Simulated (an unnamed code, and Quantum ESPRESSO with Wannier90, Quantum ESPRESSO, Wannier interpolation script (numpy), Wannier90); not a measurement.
# 1T CrI2 monolayer in the unnamed code and in Quantum ESPRESSO with Wannier90

Aim: run one cell of 1T CrI2 monolayer through two programs and see how far the Hall conductivities agree, and at what cost.

Program: unnamed code, and Quantum ESPRESSO with Wannier90. Level of theory: PBE with U = 3.5 eV on Cr, plane waves, spinors with spin–orbit coupling; Wannier interpolation. Results are calculated unless marked as measured.

## (1) Set-up

The cell holds 3 atoms: 1 Cr and 2 I. Cell: a = 3.814 Å, b = 3.814 Å, c = 16.210 Å, α = 90.0°, β = 90.0°, γ = 120.0°. own sheet built from covalent radii, 13 A of vacuum; start for a relaxation. Vacuum lies along c.

As a file:

```cif
data_structure
_symmetry_space_group_name_H-M 'P 1'
_symmetry_Int_Tables_number 1
_cell_length_a 3.8142
_cell_length_b 3.8142
_cell_length_c 16.2100
_cell_angle_alpha 90.000
_cell_angle_beta 90.000
_cell_angle_gamma 120.000
_cell_volume 204.23
loop_
_atom_site_label
_atom_site_type_symbol
_atom_site_fract_x
_atom_site_fract_y
_atom_site_fract_z
_atom_site_occupancy
Cr1 Cr 0.00000 0.00000 0.50000 1
I2 I 0.33333 0.66667 0.59896 1
I3 I 0.66667 0.33333 0.40104 1
```

 

## (2) Coarse relaxation

The built sheet is only a guess, so atoms and in-plane cell are relaxed first, cheaply: no spin–orbit coupling and a coarse mesh. The height of the cell is held.

input.yaml

```yaml
crystal:
  lattice:
    - [3.81416, 0.0, 0.0]
    - [-1.90708, 3.303159, 0.0]
    - [0.0, 0.0, 16.21]
  atoms:
    - { symbol: Cr, position: [0.0, 0.0, 0.5], spin: 3.0 }
    - { symbol: I, position: [0.33333333, 0.66666667, 0.5989564] }
    - { symbol: I, position: [0.66666667, 0.33333333, 0.4010436] }
magnetization:
  spin_polarized: true
kpoints:
  mp_grid: { grid: [5, 5, 1] }
scf:
  occupations: { method: fermi_dirac, width: 0.05 }
  max_iter: 100
hamiltonian:
  xc: pbe
  hubbard: { sites: [{ species: Cr, l: d, u_eff: 3.5 }] }
relax:
  adjacent_minimum: "off"
  f_tol: 0.05
  max_steps: 40
  cell: { fix: [c, alpha, beta] }
```

Command:

```
> dft run input.yaml --threads 4 --pin off --max-ram 10240MiB --backend cpu --events-out ev --progress --plain --runs-dir out
```

Numbers of over 12 decimals in the logs are rounded to 6 here.

The log of the run:

```text
Cr: projections on atomic orbitals take those of the free atom [Ne] 3s2 3p6 3d5 4s1, of charge +0.00 (hamiltonian.pseudopotentials.projection_atoms); the dataset's partial waves leave at most 7.0e-7 of an orbital's norm unspanned inside its sphere
[...]
F+E_penalty+E_count = -18403.14288227 eV   max|allowed force component| = 4.501e-3 eV/Å   (the final SCF, on the basis selected at the relaxed cell)
  cell:  # Å, volume = 242.7997 Å³
    - [4.158793, 0, 0]
    - [-2.079396, 3.601620, 0]
    - [0, 0, 16.21]
  atoms:
    - { symbol: Cr, position: [0, 0, 0.500000] }
    - { symbol: I, position: [0.333333, 0.666667, 0.601440] }
    - { symbol: I, position: [0.666667, 0.333333, 0.398560] }
[key lines of the parts left out:]
SCF converged after 10 iterations
Magnetization: 4.0000 μB (26.0000 up, 22.0000 down)
Free energy (F): -18403.142882 eV
Fermi energy:    -0.034164 eV
P = ⅓ Tr σ = 0.0214 GPa (0.214 kbar)
```

Run time: 9.9 s. Hardware: 4 threads of Arm Neoverse V2, shared host; peak memory 0.63 GiB; 34 s of CPU time.

Relaxation path:

| step | energy less that of the first step (eV) | largest force component (eV/Å) | pressure (GPa) | volume (Å³) |
| --- | --- | --- | --- | --- |
| 1 | 0.0000 | 1.2043 | 3.97 | 204.23 |
| 2 | -0.3813 | 0.2366 | 0.52 | 218.26 |
| 3 | -0.4853 | 0.0048 | 0.10 | 237.69 |
| 4 | -0.4869 | 0.0082 | 0.02 | 240.62 |
| 5* | -0.4951 | 0.0085 | 0.09 | 240.62 |
| 6 | -0.4960 | 0.0045 | 0.02 | 242.80 |
| 7* | -0.4961 | 0.0045 | 0.02 | 242.80 |

Relaxation steps marked * repeat the geometry before them on a plane-wave basis chosen anew for their cell, so energy and pressure can jump there.

Forces are held to the 12 operations that the run works with; a distortion that breaks them can't arise in this run.

| cell as run | before | after | change |
| --- | --- | --- | --- |
| a (Å) | 3.814 | 4.159 | +9.0 % |
| b (Å) | 3.814 | 4.159 | +9.0 % |

The atoms that moved most (Å, along periodic axes as changes of fractional coordinates times the final cell, across vacuum about the mean position):

| atom | dx | dy | dz | length |
| --- | --- | --- | --- | --- |
| I2 | 0.000 | 0.000 | 0.040 | 0.040 |
| I3 | 0.000 | 0.000 | -0.040 | 0.040 |

The relaxed structure:

```xyz
3
Lattice="4.1588 0.0000 0.0000 -2.0794 3.6016 0.0000 0.0000 0.0000 16.2100" Properties=species:S:1:pos:R:3
Cr    0.0000    0.0000    8.1050
I     0.0000    2.4011    9.7493
I     2.0794    1.2005    6.4607
```

## (3) Relaxation

A finer mesh and a tighter force limit finish the relaxation; a new start also renews the basis for the changed cell.

input.yaml, the sections that differ from step 2:

```yaml
crystal:
  lattice:
    - [4.1587925121, 0.0, 0.0]
    - [-2.0793962561, 3.6016199646, 0.0]
    - [0.0, 0.0, 16.21]
  atoms:
    - { symbol: Cr, position: [0.0, 0.0, 0.5], spin: 3.0 }
    - { symbol: I, position: [0.3333333333, 0.6666666667, 0.6014396084] }
    - { symbol: I, position: [0.6666666667, 0.3333333333, 0.3985603916] }
kpoints:
  mp_grid: { grid: [7, 7, 1] }
relax:
  adjacent_minimum: "off"
  f_tol: 0.01
  max_steps: 60
  cell: { fix: [c, alpha, beta] }
# magnetization, scf, hamiltonian: as in step 2
```

The log of the run:

```text
[...]
Crystal: 3 atoms, lattice volume = 242.800 Å³
Basis set: ecut = 420 eV, 4681 PW (Γ), exchange–correlation on 60×60×240 points (8 copies of the dense FFT grid, shifted against one another)
Bands: 31, of which v1, the nominal top of the filled ones, is band 24 counted from 1 (23 counted from 0)
Symmetry: 12 space group operations
[...]
Occupation matrices written to <dir>
--- Relaxed structure (2 steps of the walk, 2 accepted, 1 SCFs on fresh bases) ---
[...]
cell:  # Å, volume = 243.0946 Å³
    - [4.161318, 2.8884891488418797e-11, 0]
    - [-2.080659, 3.603807, 0]
    - [0, 0, 16.21]
  atoms:
    - { symbol: Cr, position: [0, 0, 0.5] }
    - { symbol: I, position: [0.333333, 0.666667, 0.601597] }
    - { symbol: I, position: [0.666667, 0.333333, 0.398403] }
[key lines of the parts left out:]
SCF converged after 8 iterations
Magnetization: 4.0000 μB (26.0000 up, 22.0000 down)
Free energy (F): -18403.126379 eV
Fermi energy:    -0.073293 eV
P = ⅓ Tr σ = 0.0029 GPa (0.029 kbar)
```

Run time: 6.5 s. Hardware: 4 threads; peak memory 0.68 GiB; 23 s of CPU time.

Little changed from the start: no atom moved by 0.005 Å and no cell edge by 0.1 %.

The relaxations use PAW potentials, the runs below norm-conserving ones.

## (4) The state with spin–orbit coupling, the unnamed code

Without spin–orbit coupling the anomalous Hall conductivity of a collinear magnet vanishes, so the run uses two-component states. It also sets the energy scale for the windows of the Wannier step. With the coupling on, the direction of the moments lowers the symmetry and decides which components may be finite. A path through the zone is solved too, as a test for the model.

Starting order: parallel moments, majority spin along (0.00, 0.00, 1.00).

input.yaml

```yaml
crystal:
  lattice:
    - [4.1613175059, 0.0, 0.0]
    - [-2.080658753, 3.6038066733, 0.0]
    - [0.0, 0.0, 16.21]
  atoms:
    - { symbol: Cr, position: [0.0, 0.0, 0.5], spin: 3.0, spin_axis: [0.0, 0.0, 1.0] }
    - { symbol: I, position: [0.3333333333, 0.6666666667, 0.6015973282] }
    - { symbol: I, position: [0.6666666667, 0.3333333333, 0.3984026718] }
kpoints:
  mp_grid: { grid: [6, 6, 1] }
  band_path:
    path:
      - [0.0, 0.0, 0.0]
      - [0.5, 0.0, 0.0]
      - [0.3333333333, 0.3333333333, 0.0]
      - [0.0, 0.0, 0.0]
    npoints: 15
scf:
  occupations: { method: fermi_dirac, width: 0.05 }
  n_extra_bands: 10
  max_iter: 120
hamiltonian:
  xc: pbe
  pseudopotentials: { kind: nc_fr }
  hubbard: { sites: [{ species: Cr, l: d, u_eff: 3.5 }] }
magnetization:
  noncollinear: true
  spin_orbit: true
basis:
  ecutwfc: 1020.0
output:
  write_bands: true
  eigenvalues: true
checkpoint:
  write: ck
```

The log of the run:

```text
Warning: basis.ecutwfc = 1020 eV is below the records' recommended 1278.935154 eV, and the density's cutoff is lower with it unless basis.ecutrho_ratio is high enough to keep the records' density cutoff: compare with a run at a higher cutoff
[...]
Crystal: 3 atoms, lattice volume = 243.095 Å³
Basis set: ecut = 1020 eV, 17989 PW (Γ)
[...]
k-point 0: bands = [... 24 lower, -1.9982, -1.6557, -1.5934, -0.4293, -0.3144, 2.3761, 2.7761, 3.0835, ... 6 higher]
  k-point 1: bands = [... 24 lower, -2.2131, -1.9972, -1.9197, -1.0455, -0.3672, 2.8818, 3.1164, 3.2116, ... 6 higher]
  k-point 2: bands = [... 24 lower, -2.5869, -2.4528, -2.3928, -1.1302, -0.2976, 2.5504, 2.6442, 3.4002, ... 6 higher]
  k-point 6: bands = [... 24 lower, -2.8836, -2.7962, -2.7486, -1.3676, -0.4515, 3.0512, 3.2308, 3.4357, ... 6 higher]
Occupation matrices written to <dir>
[key lines of the parts left out:]
SCF converged after 15 iterations
Magnetization: |M| = 4.0104 μB,  M = (+0.0000, +0.0000, +4.0104) μB
Free energy (F): -3126.080953 eV
Fermi energy:    -0.573786 eV
```

Run time: 77 s. Hardware: 4 threads; peak memory 3.7 GiB; 5.1 min of CPU time.

Read from the output:

```
Fermi energy  : -0.5738 eV
magnetization : 4.010 μB
```

The run ends ferromagnetic, in the typed pattern.

The cutoff lies under the one recommended for these potentials, to save time; total energies need not be converged at it.

## (5) Topological invariants

The run restarts from the converged density, follows the filled states over planes of the zone, and reads parities where the symmetry of the state allows it.

input.yaml, the sections that differ from step 4:

```yaml
kpoints:
  mp_grid: { grid: [6, 6, 1] }
checkpoint:
  read: ck
output:
  topological_invariants: true
# crystal, scf, hamiltonian, magnetization, basis: as in step 4
```

The log of the run:

```text
[...]
Crystal: 3 atoms, lattice volume = 243.095 Å³
Basis set: ecut = 1020 eV, 17989 PW (Γ)
Bands: 38, of which v1, the nominal top of the filled ones, is band 28 counted from 1 (27 counted from 0)
Symmetry: 6 space group operations + 6 with time reversal
[...]
k-points: 7 of 36 (time reversal used)
[...]
smallest direct gap kept (no minimum is searched for): 0.1149 eV, known to 2.1e-4 eV, at k = (0.0000, 0.0000, 0.0000) in reciprocal vectors
  plane       C
  k3 = 0      –   in a cell that reaches it, or an image of one, bands 28 and 29 are not found separated: smallest gap kept 0.1149 eV, known to 2.1e-4 eV, at k = (0.0000, 0.0000, 0.0000) in reciprocal vectors
[key lines of the parts left out:]
Converged-ψ floor refinement (derivative, response, wavefunction or occupation consumer): ⟨swp⟩=10.0  Hψ=1091  notcnv=0
SCF converged after 3 iterations
Magnetization: |M| = 4.0104 μB,  M = (+0.0000, +0.0000, +4.0104) μB
Free energy (F): -3126.080953 eV
Fermi energy:    -0.573730 eV
```

Run time: 57 s. Hardware: 4 threads; peak memory 2.9 GiB.

Planes of the zone:

| normal | place | result |
| --- | --- | --- |
| b3 | centre | bands touch or are unresolved |

The lowest 28 bands and the next ones touch, or come too close for this mesh to tell, so no index of the whole zone is read.

## (6) The Wannier set

The dense sums are done on a tight-binding model made from this coarse mesh. The frozen window covers the Fermi energy, where the model has to be best; the outer window reaches high to give the trial orbitals states to project on.

Trial orbitals: Cr 4s, Cr 3d, I 5s and I 5p (28 spinor functions). The windows are counted from the Fermi energy of the run before: outer to 10.0 eV above it, frozen to 3.0 eV.

Changes to input.yaml since step 5:

```diff
@@ -26,3 +26,21 @@
   read: ck
+  post_process_only: true
 output:
-  topological_invariants: true
+  wannier:
+    kmesh: [4, 4, 1]
+    projections:
+      - { species: Cr, l: s, shell: 4 }
+      - { species: Cr, l: d, shell: 3 }
+      - { species: I, l: s, shell: 5 }
+      - { species: I, l: p, shell: 5 }
+    seedname: w
+    disentanglement:
+      window: [-14.05, 9.43]
+      frozen_window: [-14.05, 2.43]
+      conv_tol: 1.0e-07
+      mix: 1.0
+    minimise: true
+    conv_tol: 1.0e-05
+    max_iter: 1500
+    write_tb: true
+    ahc: { kmesh: [12, 12, 1], sigma_tolerance_s_per_cm: 25.0 }
```

The log of the run:

```text
[...]
davidson cushion auto → off  (block headroom 10 ≥ Hubbard manifold empty extent 5; pin scf.eigensolver.cushion to override)
Crystal: 3 atoms, lattice volume = 243.095 Å³
Basis set: ecut = 1020 eV, 17989 PW (Γ)
Bands: 38, of which v1, the nominal top of the filled ones, is band 28 counted from 1 (27 counted from 0)
Symmetry: 6 space group operations + 6 with time reversal
[...]
WARN: <dir> 362 periodic images of 336 elements of H(R) lie 4.88e-4 to 1.95e-3 Å beyond their element's nearest image, near the 9.77e-4 Å window within which an element is shared among its images; whether they share it moves the interpolated H(k) by 2.6e-2 eV (Frobenius norm, root mean square over the Brillouin zone); at the model's own mesh points H(k) does not change
[key lines of the parts left out:]
Magnetization: |M| = 4.0104 μB,  M = (+0.0000, +0.0000, +4.0104) μB
Free energy (F): -3126.080953 eV
Fermi energy:    -0.573786 eV
```

Run time: 58 s. Hardware: 4 threads; peak memory 2.6 GiB.

Numbers from this step:

```
gauge-invariant spread                         : 35.82 Å²
total spread                                   : 42.25 Å²
line searches of the spread                    : 79
subspace iterations                            : 29
mean miss of frozen states between mesh points : 0.01035 eV
```

## (7) Interpolation on dense meshes

The Berry curvature peaks sharply where spin–orbit coupling splits states near the Fermi energy, so the sum is repeated on finer meshes, and a temperature smooths the occupation step.

A script picks the subspace from the projections, lowers the spread by a short descent, and takes spin and orbital operators from the orthonormalised projections. Pairs of states closer than 0.02 eV are damped in the spin and orbital sums (the key broadening serves the optics alone). Meshes are rounded to multiples of the Wannier mesh, and the results are averaged over the point group, which imposes its zeros and equalities. The tops of the windows are set anew from the energies on the Wannier mesh. The cell holds 16.2 Å along the normal, vacuum included. Logs give S/cm of that cell; tables and results give the sheet's conductance, and components with a current or field along the normal have no meaning. The axis is that of the majority spin, which the programs print as a positive magnetization.

berry.in

```
seed = w
model = projections
fermi_energy = -0.57379
temperature = 100
threads = 4
electrons = 20
moments = 0.000 0.000 3.546  -0.000 -0.000 -0.067  -0.000 -0.000 -0.067
meshes = 44 44 1  96 96 1  144 144 1
reduce_mesh = true
outer_window = -14.05 9.16
frozen_window = -14.05 2.43
subspace_iterations = 15
spread_steps = 150
start = atomic
broadening = 0.1
plane = -0.5 -0.5 -0.0  1 0 0  0 1 0
plane_points = 61
node_window = 0.2
node_mesh = 14
tight_binding_limit = true
bands_file = bands.tsv
path = 0 0 0  0.5 -0 -0  0.33333333 0.33333333 0  0 0 0
check_window = 1.5
```

Command:

```
> python berry.py berry.in
```

The log of the run:

```text
Wannier interpolation of Berry-phase quantities

 bands 60, functions 28, k-points 16 (4 4 1), neighbours 8
 states in the outer window: 48 to 51; frozen: 21 to 23
 subspace: Omega_I = 35.8487 A^2 after 15 iterations; least singular value of the projections 4.15e-01; spread descent 150 steps; share on the trial orbitals 0.9889
 total spread 42.2976 A^2
   n      centre (A)                     spread (A^2)
   1   -0.0002    0.0000    8.1050     3.7891
   2    0.0000    0.0001    8.1050     3.9287
   3   -0.0004    0.0001    8.1050     0.7743
   4   -0.0006    0.0000    8.1049     1.0637
   5    0.0004    0.0000    8.1050     0.7658
   6    0.0005    0.0000    8.1050     0.9958
[...]
sums are averaged over 12 operations of the point group (6 with time reversal)
 Fermi level of the model for 20 electrons at 100 K: -0.4590 eV (+115 meV from the typed one)

 bands on the path within 1.5 eV of the Fermi level: miss against the run's own, r.m.s. 15.9 meV, largest 54 meV (224 levels)
 model ready after 2 s

 anomalous Hall conductivity at the Fermi level (S/cm)
   mesh            T = 0: yz          zx          xy    |  T: yz          zx          xy       seconds   points summed
   44   44    1          0.0         0.0        -3.9  |         0.0         0.0        -2.1       0.7      1936
   96   96    1          0.0         0.0        -1.2  |         0.0         0.0        -1.3       0.4       976
  144  144    1          0.0         0.0        -1.6  |         0.0         0.0        -1.2       0.7      2032
 mesh 44 44 1: spin Hall z:xy x:yz y:zx       2.5       1.4      -2.9; orbital      52.6     -30.8     -37.1; Nernst   0.000   0.000  -0.081
 mesh 96 96 1: spin Hall z:xy x:yz y:zx       2.2       1.4      -2.8; orbital      53.2     -30.7     -37.1; Nernst   0.000   0.000  -0.079
 mesh 144 144 1: spin Hall z:xy x:yz y:zx       2.1       1.4      -2.8; orbital      53.2     -30.7     -37.1; Nernst   0.000   0.000  -0.076
 without the off-diagonal position elements, mesh 96 96 1, at T:         0.0         0.0        -0.9
 largest part removed by the averaging on the shifted mesh 44 44 1 (noise of model and mesh): ahc 0, shc 0, ohc 3

 at the Fermi level, T = 100 K: states below 20.000, density of states 0.535 /eV a cell
 anomalous Nernst conductivity yz zx xy (A/(m K)):     0.000     0.000    -0.076
 plasma energies xx yy zz (eV):    0.262    0.262    0.000
 spin moment of the model (muB):    0.000    0.000    3.974
 orbital moment about the atoms (muB):   0.0000   0.0000  -0.0456
 spin Hall conductivity ((hbar/e) S/cm); rows current, columns field
   x         1.7        0.0        0.0
             0.0       -1.7        1.4
             0.0        2.8        0.0
   y         0.0       -1.7       -1.4
            -1.7        0.0        0.0
            -2.8        0.0        0.0
   z         0.0        2.1        0.0
            -2.1        0.0        0.0
             0.0        0.0        0.0
 orbital (atom-centred) Hall conductivity ((hbar/e) S/cm); rows current, columns field
   x       -15.0        0.0        0.0
             0.0       15.0      -30.7
             0.0       37.1        0.0
   y         0.0       15.0       30.7
            15.0        0.0        0.0
           -37.1        0.0        0.0
   z         0.0       53.2        0.0
           -53.2        0.0        0.0
             0.0        0.0        0.0
[...]
curvature map on 61 x 61 points: largest |Omega| x y z (A^2)        1.7        1.9       13.8

 touching points of neighbouring bands within 0.2 eV: 0 found (0 s; the search isn't exhaustive)
    k (fractional)              lower band  E-EF (eV)  Chern number

 done after 6 s
```

Elapsed: 5.9 s, on 4 threads; peak memory 0.14 GiB; 12 s of CPU time.

Counting electrons on the dense mesh moves the Fermi energy by +115 meV from the typed one; the mesh and smearing of the self-consistent run and the miss of the model all enter. All sums of the script use the moved value.

The model follows the run's bands within 1.5 eV of the Fermi energy to 16 meV r.m.s. and 54 meV at worst, inside the 50 and 400 meV that were set as limits.

On the meshes from coarse to fine the Hall conductance at 100 K reads -0.009, -0.005 and -0.005 e²/h. The value is small.

On the meshes from coarse to fine the spin Hall component z:xy at 100 K reads 0.010, 0.009 and 0.009 (hbar/e) e²/h. The value is small.

T = 100 K, mesh [144, 144, 1]. Table of anomalous Hall conductivity, xy by shift of the Fermi energy, zero at the neutral filling:

| shift of the Fermi energy (eV) | anomalous Hall conductivity, xy (e²/h) |
| --- | --- |
| -1.50 | 0.279 |
| -1.40 | -0.061 |
| -1.35 | -0.068 |
| -1.25 | -0.036 |
| -1.20 | -0.014 |
| -1.10 | 0.001 |
| -1.00 | 0.001 |
| -0.95 | 0.001 |
| -0.85 | -0.018 |
| -0.75 | -0.009 |
| -0.70 | -0.05 |
| -0.60 | -0.085 |
| -0.55 | -0.111 |
| -0.45 | -0.141 |
| -0.35 | -0.151 |
| -0.30 | -0.149 |
| -0.20 | -0.132 |
| -0.10 | -0.087 |
| -0.05 | -0.05 |
| 0.00 | -0.005 |
| 0.05 | 0.14 |
| 0.10 | 0.213 |
| 0.20 | 0.014 |
| 0.30 | 0 |
| 0.35 | 0 |
| 0.45 | 0 |
| 0.55 | 0 |
| 0.60 | 0 |
| 0.70 | 0 |
| 0.75 | 0 |
| 0.85 | 0 |
| 0.95 | 0 |
| 1.00 | 0 |
| 1.10 | 0 |
| 1.20 | 0 |
| 1.25 | 0 |
| 1.35 | 0 |
| 1.40 | 0 |
| 1.50 | 0 |

T = 100 K, mesh [144, 144, 1]. The spin Hall conductivity, z:xy by shift of the Fermi energy, zero at the neutral filling:

shift of the Fermi energy (eV), spin Hall conductivity, z:xy ((hbar/e) e²/h) and a bar from the least value:
```
    -1.50      0.443 ##############################
    -1.35      0.208 ################
    -1.20      0.013 #####
    -1.05      0.005 ####
    -0.95      0.005 ####
    -0.80      0.013 #####
    -0.65      0.044 ######
    -0.50      0.077 ########
    -0.35      0.085 #########
    -0.20      0.074 ########
    -0.05      0.032 ######
     0.00      0.009 ####
     0.05     -0.064 
     0.20     -0.004 ####
     0.35      0.000 ####
     0.50      0.000 ####
     0.65      0.000 ####
     0.80      0.000 ####
     0.95      0.000 ####
     1.05      0.000 ####
     1.20      0.000 ####
     1.35      0.000 ####
     1.50      0.000 ####
```

(Part 1 of 2 ends here.)

[Logs and program files are shortened in this print: banners, set-up blocks, solver, clock and traceback lines can be left out without a mark of their own.]

[Logs are printed without paths, hosts, clocks, repeated set-up lines and the standing remarks that a program may print on its own settings, such as how far it seeks lower states.]

[Hosts, paths, dates, database ids (printed as entryN), source tags and the programs' standing remarks are cut or masked in the printed files.]

[Where a cell is said to come from a database of computed structures, the database is the Materials Project.]

[Lattice constants of own cells that a recipe calls measured were typed without a cited source.]

[This study's Quantum ESPRESSO runs used version 7.5.]
